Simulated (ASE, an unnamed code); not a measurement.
# How settings change the result for rock-salt NiO, an end member of the MnO–NiO series (512 atoms)

Aim: see how far forces, energy and pressure of rock-salt NiO, an end member of the MnO–NiO series (512 atoms) move when the settings change, and what each change costs. A setting counts as converged where the r.m.s. difference of forces stays under 1 % of the r.m.s. force.

Program: the unnamed code. Level of theory: Kohn-Sham DFT, PBE, PAW (set soft_2), plane waves. Results are calculated unless marked as measured.

### 1. Starting point

The cell holds 512 atoms: 256 Ni and 256 O. Its edges and angles: a = 16.708 Å, b = 16.708 Å, c = 16.708 Å, α = 90.0°, β = 90.0°, γ = 90.0°. It derives from NiO. Rock-salt MnO, 4 x 4 x 4 conventional cells, 256 of 256 Mn sites given to Ni at random (x = 1.000), lattice by Vegard's rule (a = 4.177 Å); not relaxed, displaced by a Gaussian of 0.02 Å.

Limits known from the start: Without a Hubbard term or exact exchange, open shells on Ni are likely too delocalised. Only the Γ point is sampled, in a cell whose shortest periodic width is 17 Å.

### 2. Plane-wave single point

The first run fixes the reference, at a cutoff of 420 eV.

Contents of input.yaml:

```yaml
crystal:
  lattice:
    - [16.708, 0.0, 0.0]
    - [0.0, 16.708, 0.0]
    - [0.0, 0.0, 16.708]
  atoms:
    - { symbol: Ni, position: [0.99916, 0.9973, 0.99943], spin: -2.0 }
    - { symbol: O, position: [0.1265, 0.00051, 0.9995] }
    - { symbol: Ni, position: [0.0006, 0.12512, 0.12277], spin: 2.0 }
    - { symbol: O, position: [0.12615, 0.12597, 0.12444] }
    - { symbol: Ni, position: [0.12437, 0.99823, 0.12551], spin: -2.0 }
    - { symbol: O, position: [0.99969, 0.99903, 0.12655] }
    - { symbol: Ni, position: [0.12585, 0.12566, 0.0013], spin: 2.0 }
    - { symbol: O, position: [0.99927, 0.12549, 0.99578] }
    - { symbol: Ni, position: [0.00081, 0.99775, 0.25064], spin: 2.0 }
    - { symbol: O, position: [0.12355, 0.00198, 0.25005] }
    - { symbol: Ni, position: [0.99924, 0.12495, 0.37583], spin: 2.0 }
    - { symbol: O, position: [0.12367, 0.12368, 0.3758] }
    - { symbol: Ni, position: [0.12567, 0.00104, 0.37511], spin: 2.0 }
    - { symbol: O, position: [0.99974, 9.0e-05, 0.37648] }
    - { symbol: Ni, position: [0.1232, 0.12424, 0.25155], spin: -2.0 }
    - { symbol: O, position: [0.99927, 0.12444, 0.2506] }
    - { symbol: Ni, position: [0.00086, 0.99995, 0.49992], spin: 2.0 }
    - { symbol: O, position: [0.12562, 0.00057, 0.49998] }
    - { symbol: Ni, position: [0.99945, 0.12493, 0.6234], spin: 2.0 }
    - { symbol: O, position: [0.12458, 0.12577, 0.62557] }
    - { symbol: Ni, position: [0.12464, 0.00192, 0.62508], spin: -2.0 }
    - { symbol: O, position: [0.99987, 0.99898, 0.62768] }
    - { symbol: Ni, position: [0.12458, 0.12421, 0.49927], spin: 2.0 }
    - { symbol: O, position: [0.00026, 0.12408, 0.50154] }
    - { symbol: Ni, position: [0.99901, 0.99878, 0.75064], spin: -2.0 }
    - { symbol: O, position: [0.12507, 0.00075, 0.74953] }
    - { symbol: Ni, position: [0.00118, 0.12537, 0.87522], spin: -2.0 }
    - { symbol: O, position: [0.12485, 0.12605, 0.87216] }
    - { symbol: Ni, position: [0.12227, 0.00162, 0.87624], spin: 2.0 }
    - { symbol: O, position: [0.99844, 0.00033, 0.87361] }
    - { symbol: Ni, position: [0.12421, 0.1243, 0.75012], spin: -2.0 }
    - { symbol: O, position: [1.0e-05, 0.12506, 0.74991] }
    [... 474 atom lines left out ...]
    - { symbol: Ni, position: [0.75114, 0.87599, 0.87696], spin: 2.0 }
    - { symbol: O, position: [0.87546, 0.87527, 0.87625] }
    - { symbol: Ni, position: [0.87414, 0.75112, 0.87286], spin: -2.0 }
    - { symbol: O, position: [0.75106, 0.753, 0.87313] }
    - { symbol: Ni, position: [0.87573, 0.87556, 0.7494], spin: 2.0 }
    - { symbol: O, position: [0.74802, 0.87412, 0.74992] }
magnetization:
  spin_polarized: true
kpoints:
  mp_grid: { grid: [1, 1, 1] }
hamiltonian:
  xc: pbe
scf:
  occupations: { method: fermi_dirac, width: 0.025 }
output:
  forces: true
  stress: true
  populations: intrinsic
  dos:
    method: { smearing: { sigma: 0.1 } }
    de: 0.1
    projected: { site_lists: { Ni: [Ni], O: [O] } }
  eigenvalues: true
  write_density: true
  write_potential: true
  volumetric_format: npy
  elf: true
```

Launch:

```sh
$ dft run input.yaml --threads 32 --pin off --max-ram 143360MiB --backend cuda --events-out ev --progress --plain --runs-dir out
```

Numbers of over 12 decimals in the logs are rounded to 6 here.

Log:

```text
Engine: dft, aarch64-unknown-linux-gnu
Pseudopotentials: kind: paw
Pseudopotential: Ni, paw, valence charge 18, recommended cutoff 420 eV (normal), Ni.paw
Pseudopotential: O, paw, valence charge 6, recommended cutoff 420 eV (normal), O.paw
[... 5 lines on functional and potentials left out ...]
device memory: the entry about to start is reckoned to put 64.4 GiB on a device that reports 182.5 GiB free
GPU FFT provider: cuFFT
GPU libraries: cuBLAS 13.8.1, cuFFT 12.4.0, cuSOLVER 12.3.2
GPU matrix products: emulated (plane waves: as basis.precision tells), large ones in fixed point in workspaces of 1.00 GiB
Crystal: 512 atoms, lattice volume = 4664.160 Å³
Basis set: ecut = 420 eV, 91287 PW (Γ), exchange–correlation on 240×240×240 points (8 copies of the dense FFT grid, shifted against one another)
Bands: 3994, of which v1, the nominal top of the filled ones, is band 3072 counted from 1 (3071 counted from 0)
Symmetry: 1 space group operations
Space group: P1 (ITA 1), of the structure as read, at distance tolerance 1.7e-4 Å
Magnetic group: BNS 1.1 (UNI 1), of the structure as read, at distance tolerance 1.7e-4 Å
k-points: 1
[... 5 lines on functional and potentials left out ...]
Initial density: superposition of atomic densities (chi_scale 0.1, normalization cell, long waves kept (reshape's long-wave potential 0.07 eV rms))
Starting moments: Σ|m| = 512 μB on 256 of 512 sites
Initial wavefunctions: pseudopotential atomic-orbital guess
GPU buffer pool allocated for 1728000 grid points (all kernels)
GPU transforms: local potential and band sums: pruned to the plane-wave sphere, on 120×120×120
Functional: x = pbe(κ = 0.804, μ = 0.219515), c = pbe(β = 0.066725)
SCF iter   1: F=—  HF=-1640642.669522 eV  |F-HF|=—  |Δ(HF+E_count)|=         —  Δρ=2.81e-1 (↑2.81e-1 ↓2.70e-1)  dr2=6.83e3  dr2_m=1.23e3  M=-5.526 μB ∫|m|=110.386 μB  β_m=0.30  ethr=3.10e-3  ⟨swp⟩=5.0  Hψ=25299  notcnv=0  defer=160
preconditioner: auto → Kerker (q_TF=auto, 2.857 Å⁻¹)  [metal: Δε(μ)=0.006 eV  Ē_g=13.143 eV  σ=0.025 eV  W_gap=0.06  n_scr=1838 (ndim 8)  ℏωp=34.8 eV  f_vac=0.000  D(μ)=273.02/eV (n_scr^D=2720)]
spin=Collinear: Kerker preconditioning applied to the charge; magnetization (m = ρ↑ − ρ↓) channel mixes plain (no charge-response kernel on spin).
SCF iter   2: F=—  HF=-1639877.333969 eV  |F-HF|=—  |Δ(HF+E_count)|=    7.65e2  Δρ=6.50e-2 (↑6.50e-2 ↓6.49e-2)  dr2=1.53e2  dr2_m=6.33e1  M=-13.423 μB ∫|m|=318.736 μB  β_m=0.30  ethr=3.10e-3  ⟨swp⟩=4.0  Hψ=18174  notcnv=0  defer=1492
spin-set hold released at iteration 2 (site moments show no strong build): the magnetisation degrees of freedom join the quasi-Newton model from the next iteration; the mixer history was kept
SCF iter   3: F=—  HF=-1639853.137531 eV  |F-HF|=—  |Δ(HF+E_count)|=    2.42e1  Δρ=4.82e-2 (↑4.82e-2 ↓4.67e-2)  dr2=1.54e2  dr2_m=4.19e1  M=-13.466 μB ∫|m|=307.667 μB  β_m=0.30  ethr=2.50e-3  ⟨swp⟩=4.5  Hψ=15595  notcnv=0  defer=1453
SCF iter   4: F=—  HF=-1639866.207333 eV  |F-HF|=—  |Δ(HF+E_count)|=    1.31e1  Δρ=6.52e-2 (↑6.40e-2 ↓6.52e-2)  dr2=8.12e2  dr2_m=1.89e1  M=-12.142 μB ∫|m|=322.207 μB  β_m=0.09  ethr=2.50e-3  ⟨swp⟩=8.5  Hψ=15344  notcnv=0  defer=1484  recentre
SCF iter   5: F=—  HF=-1639856.081050 eV  |F-HF|=—  |Δ(HF+E_count)|=    1.01e1  Δρ=3.93e-2 (↑3.93e-2 ↓3.39e-2)  dr2=8.05e1  dr2_m=2.24e1  M=-12.794 μB ∫|m|=322.426 μB  β_m=0.17  ethr=2.50e-3  ⟨swp⟩=5.5  Hψ=15771  notcnv=0  defer=1459
SCF iter   6: F=—  HF=-1639865.633385 eV  |F-HF|=—  |Δ(HF+E_count)|=    9.55e0  Δρ=2.42e-2 (↑2.42e-2 ↓2.04e-2)  dr2=3.89e1  dr2_m=1.04e1  M=-13.793 μB ∫|m|=347.936 μB  β_m=0.40  ethr=1.31e-3  ⟨swp⟩=5.5  Hψ=10633  notcnv=0  defer=1475
SCF iter   7: F=—  HF=-1639876.103426 eV  |F-HF|=—  |Δ(HF+E_count)|=    1.05e1  Δρ=2.75e-2 (↑2.75e-2 ↓2.72e-2)  dr2=7.00e1  dr2_m=1.27e1  M=-13.562 μB ∫|m|=369.127 μB  β_m=0.45  ethr=6.32e-4  ⟨swp⟩=2.5  Hψ=18683  notcnv=0  defer=1518
SCF iter   8: F=—  HF=-1639885.469404 eV  |F-HF|=—  |Δ(HF+E_count)|=    9.37e0  Δρ=3.64e-2 (↑3.64e-2 ↓2.95e-2)  dr2=1.29e2  dr2_m=1.48e1  M=-14.495 μB ∫|m|=388.476 μB  β_m=0.40  ethr=6.32e-4  ⟨swp⟩=5.0  Hψ=22743  notcnv=0  defer=1537
SCF iter   9: F=—  HF=-1639885.145774 eV  |F-HF|=—  |Δ(HF+E_count)|=   3.24e-1  Δρ=2.35e-2 (↑2.35e-2 ↓2.26e-2)  dr2=6.76e1  dr2_m=6.02e0  M=-15.514 μB ∫|m|=396.616 μB  β_m=0.35  ethr=6.32e-4  ⟨swp⟩=4.5  Hψ=22462  notcnv=0  defer=1575
SCF iter  10: F=—  HF=-1639884.383744 eV  |F-HF|=—  |Δ(HF+E_count)|=   7.62e-1  Δρ=2.13e-2 (↑2.13e-2 ↓1.98e-2)  dr2=6.19e1  dr2_m=4.76e0  M=-16.519 μB ∫|m|=400.676 μB  β_m=0.30  ethr=6.32e-4  ⟨swp⟩=4.0  Hψ=22193  notcnv=0  defer=1579
[...]
SCF iter  36: F=—  HF=-1639885.835422 eV  |F-HF|=—  |Δ(HF+E_count)|=   3.32e-6  Δρ=2.85e-5 (↑2.85e-5 ↓2.83e-5)  dr2=6.57e-5  dr2_m=2.27e-5  M=-15.977 μB ∫|m|=416.064 μB  β_m=0.72  ethr=1.24e-9  ⟨swp⟩=1.5  Hψ=6343  notcnv=0  defer=1646
SCF iter  37: F=—  HF=-1639885.835443 eV  |F-HF|=—  |Δ(HF+E_count)|=   2.06e-5  Δρ=2.45e-5 (↑2.17e-5 ↓2.45e-5)  dr2=6.88e-5  dr2_m=3.00e-6  M=-15.977 μB ∫|m|=416.046 μB  β_m=0.56  ethr=1.07e-9  ⟨swp⟩=2.0  Hψ=12475  notcnv=0  defer=1646
SCF iter  38: F=—  HF=-1639885.835433 eV  |F-HF|=—  |Δ(HF+E_count)|=   9.17e-6  Δρ=8.19e-6 (↑8.19e-6 ↓7.09e-6)  dr2=1.46e-5  dr2_m=7.24e-7  M=-15.976 μB ∫|m|=416.055 μB  β_m=0.50  ethr=1.07e-9  ⟨swp⟩=2.0  Hψ=12249  notcnv=0  defer=1646
SCF iter  39: F=—  HF=-1639885.835433 eV  |F-HF|=—  |Δ(HF+E_count)|=   4.55e-7  Δρ=3.56e-6 (↑3.56e-6 ↓3.45e-6)  dr2=6.66e-6  dr2_m=1.31e-7  M=-15.977 μB ∫|m|=416.054 μB  β_m=0.49  ethr=2.37e-10  ⟨swp⟩=2.0  Hψ=11482  notcnv=0  defer=1646
SCF iter  40: F=—  HF=-1639885.835431 eV  |F-HF|=—  |Δ(HF+E_count)|=   1.62e-6  Δρ=2.16e-6 (↑2.01e-6 ↓2.16e-6)  dr2=3.31e-6  dr2_m=7.05e-8  M=-15.977 μB ∫|m|=416.053 μB  β_m=0.59  ethr=1.08e-10  ⟨swp⟩=2.0  Hψ=7336  notcnv=0  defer=1646
SCF iter  41: F=—  HF=-1639885.835431 eV  |F-HF|=—  |Δ(HF+E_count)|=   8.89e-8  Δρ=3.41e-6 (↑2.99e-6 ↓3.41e-6)  dr2=2.37e-6  dr2_m=7.22e-8  M=-15.977 μB ∫|m|=416.053 μB  β_m=0.48  ethr=5.39e-11  ⟨swp⟩=2.0  Hψ=12341  notcnv=0  defer=1646
SCF iter  42: F=—  HF=-1639885.835431 eV  |F-HF|=—  |Δ(HF+E_count)|=   1.40e-7  Δρ=1.77e-6 (↑1.69e-6 ↓1.77e-6)  dr2=1.11e-6  dr2_m=2.84e-8  M=-15.977 μB ∫|m|=416.054 μB  β_m=0.47  ethr=3.86e-11  ⟨swp⟩=2.0  Hψ=12179  notcnv=0  defer=1646
SCF iter  43: F=—  HF=-1639885.835431 eV  |F-HF|=—  |Δ(HF+E_count)|=   6.64e-8  Δρ=1.23e-6 (↑1.23e-6 ↓1.16e-6)  dr2=5.49e-7  dr2_m=1.52e-8  M=-15.977 μB ∫|m|=416.054 μB  β_m=0.48  ethr=1.80e-11  ⟨swp⟩=2.0  Hψ=12125  notcnv=0  defer=1646
SCF iter  44: F=—  HF=-1639885.835430 eV  |F-HF|=—  |Δ(HF+E_count)|=   6.92e-7  Δρ=8.27e-7 (↑8.07e-7 ↓8.27e-7)  dr2=1.62e-7  dr2_m=4.67e-9  M=-15.977 μB ∫|m|=416.054 μB  β_m=0.44  ethr=8.93e-12  ⟨swp⟩=2.0  Hψ=12125  notcnv=0  defer=1646
SCF iter  45: F=-1639885.835430 eV  HF=-1639885.835430 eV  |F-HF|=9.08e-8  |Δ(HF+E_count)|=   7.45e-9  Δρ=6.29e-7 (↑6.29e-7 ↓6.24e-7)  dr2=9.47e-8  dr2_m=3.84e-9  M=-15.977 μB ∫|m|=416.054 μB  ethr=1.63e-12  ⟨swp⟩=13.5  Hψ=64412  notcnv=0
SCF 1 converged in 45 iterations: F = -1639885.835430 eV  dr2 = 9.47e-8
  greatest PAW one-centre occupation: 1.002 electrons in one spin orbital (limit 2), on the Ni atom at site 272 (counted from 0), in its partial waves of l = 1
SCF converged after 45 iterations
Magnetization: -15.9767 μB (3064.0116 up, 3079.9884 down)
Absolute magnetization: 416.4753 μB (∫|ρ↑−ρ↓|, with the PAW one-centre terms)
Spin contamination: 203.3914 ħ² per cell (⟨S²⟩ above its minimum at these occupations)
Per-site moments (μB) at R_I (Å): [(-1.472943, 0.853268), (-0.097670, 0.849977), (1.404727, 0.865393), (-0.00935374, 0.847048), (-1.408025, 0.858348), [...]
Free energy (F): -1639885.835430 eV
Harris-Foulkes:  -1639885.835430 eV  (|F-HF|=9.08e-8)
Internal energy: -1639885.814264 eV  (E = F + TS)
E sigma→0 (E₀):  -1639885.824847 eV
Entropy (-TS):   -0.021166 eV (-0.041 meV/atom)
Fermi energy:    14.397782 eV
--- Per-component energies (eV) ---
  E_band       = -83778.591372
  E_kinetic    = 115724.661911
  E_local      = -1024269.033913  (includes V_loc(G=0)·N_el)
  E_nonlocal   = 177303.064394
  E_hartree    = 422007.305981
  E_xc         = -39959.484970
  E_vxc        = -51260.338403  (∫ρ·V_xc dr)
  E_paw        = -458773.185814  (= ΣΔE_a)
  E_vpaw       = -145292.327586  (= ΣTr[D̂ρ^β])
  E_aug_tail   = 0.795232  (compensation charges beyond the density's cutoff)
  E_ewald      = -831919.937084
  E_smearing   = -0.021166  (= −TS)
  E_closure    = 0.000000  (closes the sum)
  Σ components = -1639885.835430   (vs F -1639885.835430, Δ=0.00e0)
--- Forces (eV/Å), atoms counted from 1 ---
[... 512 lines of forces left out ...]
  max |Σ_I F_I| component: 9.80e-5 eV/Å
--- Stress (GPa, compression-positive) ---
        4.528011       0.012160       0.002267
        0.012160       4.571466       0.015699
        0.002267       0.015699       4.569931
  P = ⅓ Tr σ = 4.5565 GPa (45.565 kbar)
--- Band table (eV) ---
[... left out ...]
--- intrinsic populations: 512 sites ---
  site symbol       q [e]    m [muB]
[... 512 lines, one an atom, left out ...]
  spilling = 0.000000 (of n_electrons = 6144.000000)
```

Elapsed: 55 s, on 1 × NVIDIA GB200 with 32 threads of Arm Neoverse V2, shared host; peak memory 5.6 GiB; 2.6 min of CPU time.

That memory is the host's; the program planned up to 64.4 GiB on the GPU. Forces of this run were stored rounded, and per-atom blocks of the log weren't kept.

The program notes that starting moments were not kept and the stability of the SCF solution was not settled.

Numbers from this run:

```yaml
free_energy: -1639885.8354 eV
free_energy_per_atom: -3202.9020 eV/atom
scf_cycles: 45
pressure: 4.556 GPa
r_m_s_force_component: 0.2031 eV/Å
longest_force: 0.7783 eV/Å
fermi_energy: 14.4 eV
levels_partly_filled_by_over_2_per_cent: 4
total_moment: -15.98 μB
absolute_moment: 416.5 μB
```

The r.m.s. force component of 0.20 eV/Å and the pressure of 4.6 GPa set the scale for the differences below.

### 3. Dispersion D3(BJ)+ATM

Semilocal functionals miss long-range dispersion, so a term for it is added. Such a term doesn't depend on the density, so the levels stay.

This step: Kohn-Sham DFT, PBE+D3(BJ) with three-body term, PAW (set soft_2), plane waves (unnamed code).

input.yaml, the sections that differ from step 2:

```yaml
hamiltonian:
  xc: pbe
  dispersion: d3bjatm
output:
  forces: true
  stress: true
  populations: true
  dos:
    method: { smearing: { sigma: 0.08 } }
    de: 0.1
    projected: { site_lists: { Ni: [Ni], O: [O] } }
  eigenvalues: true
# crystal, magnetization, kpoints, scf: as in step 2
```

Log:

```text
[...]
GPU FFT provider: cuFFT
GPU libraries: cuBLAS 13.8.1, cuFFT 12.4.0, cuSOLVER 12.3.2
[...]
Crystal: 512 atoms, lattice volume = 4664.160 Å³
Basis set: ecut = 420 eV, 91287 PW (Γ), exchange–correlation on 240×240×240 points (8 copies of the dense FFT grid, shifted against one another)
Bands: 3994, of which v1, the nominal top of the filled ones, is band 3072 counted from 1 (3071 counted from 0)
Symmetry: 1 space group operations
[...]
k-points: 1
[...]
Starting moments: Σ|m| = 512 μB on 256 of 512 sites
[...]
GPU buffer pool allocated for 1728000 grid points (all kernels)
[...]
SCF iter   1: F=—  HF=-1640766.886245 eV  |F-HF|=—  |Δ(HF+E_count)|=         —  Δρ=2.81e-1 (↑2.81e-1 ↓2.70e-1)  dr2=6.83e3  dr2_m=1.23e3  M=-5.526 μB ∫|m|=110.386 μB  β_m=0.30  ethr=3.10e-3
[...]
SCF iter   4: F=—  HF=-1639990.424056 eV  |F-HF|=—  |Δ(HF+E_count)|=    1.31e1  Δρ=6.52e-2 (↑6.40e-2 ↓6.52e-2)  dr2=8.12e2  dr2_m=1.89e1  M=-12.142 μB ∫|m|=322.207 μB  β_m=0.09  ethr=2.50e-3
[...]
SCF iter  44: F=—  HF=-1640010.052153 eV  |F-HF|=—  |Δ(HF+E_count)|=   6.92e-7  Δρ=8.27e-7 (↑8.07e-7 ↓8.27e-7)  dr2=1.62e-7  dr2_m=4.67e-9  M=-15.977 μB ∫|m|=416.054 μB  β_m=0.44  ethr=8.93e-12
SCF iter  45: F=-1640010.052153 eV  HF=-1640010.052153 eV  |F-HF|=8.87e-8  |Δ(HF+E_count)|=   7.22e-9  Δρ=6.29e-7 (↑6.29e-7 ↓6.25e-7)  dr2=9.48e-8  dr2_m=3.84e-9  M=-15.977 μB ∫|m|=416.054 μB  ethr=1.63e-12
SCF 1 converged in 45 iterations: F = -1640010.052153 eV  dr2 = 9.48e-8
[...]
SCF converged after 45 iterations
Magnetization: -15.9767 μB (3064.0116 up, 3079.9884 down)
Absolute magnetization: 416.4753 μB (∫|ρ↑−ρ↓|, with the PAW one-centre terms)
[...]
Per-site moments (μB) at R_I (Å): [(-1.472943, 0.853268), (-0.097670, 0.849977), (1.404727, 0.865393), (-0.00935374, 0.847048), (-1.408025, 0.858348), [...]
Free energy (F): -1640010.052153 eV
[...]
Internal energy: -1640010.030987 eV  (E = F + TS)
E sigma→0 (E₀):  -1640010.041570 eV
Entropy (-TS):   -0.021166 eV (-0.041 meV/atom)
Fermi energy:    14.397782 eV
[...]
Σ components = -1640010.052153   (vs F -1640010.052153, Δ=0.00e0)
--- Forces (eV/Å), atoms counted from 1 ---
[... 512 lines of forces left out ...]
  max |Σ_I F_I| component: 9.90e-5 eV/Å
--- Stress (GPa, compression-positive) ---
        1.802977       0.012270       0.002285
        0.012270       1.845999       0.015759
        0.002285       0.015759       1.843921
  P = ⅓ Tr σ = 1.8310 GPa (18.310 kbar)
--- Band table (eV) ---
[... left out ...]
--- Löwdin populations: 512 sites ---
  site symbol       q [e]    m [muB]
[... 512 lines, one an atom, left out ...]
  spilling = 0.004601 (of n_electrons = 6144.000000)
```

It took 56 s on 1 × NVIDIA GB200 with 32 threads; peak memory 5.6 GiB; 4 min of CPU time.

That memory is the host's; the program planned up to 64.4 GiB on the GPU.

Forces differ from the reference by 3.0 meV/Å r.m.s., 1.5 % of their size; the pressure by -2.7 GPa.

(Continued in part 2 of 3.)

[Logs are printed without paths, hosts, clocks, repeated set-up lines and the standing remarks that a program may print on its own settings, such as how far it seeks lower states.]

[Hosts, paths, dates, database ids (printed as entryN), source tags and the programs' standing remarks are cut or masked in the printed files.]
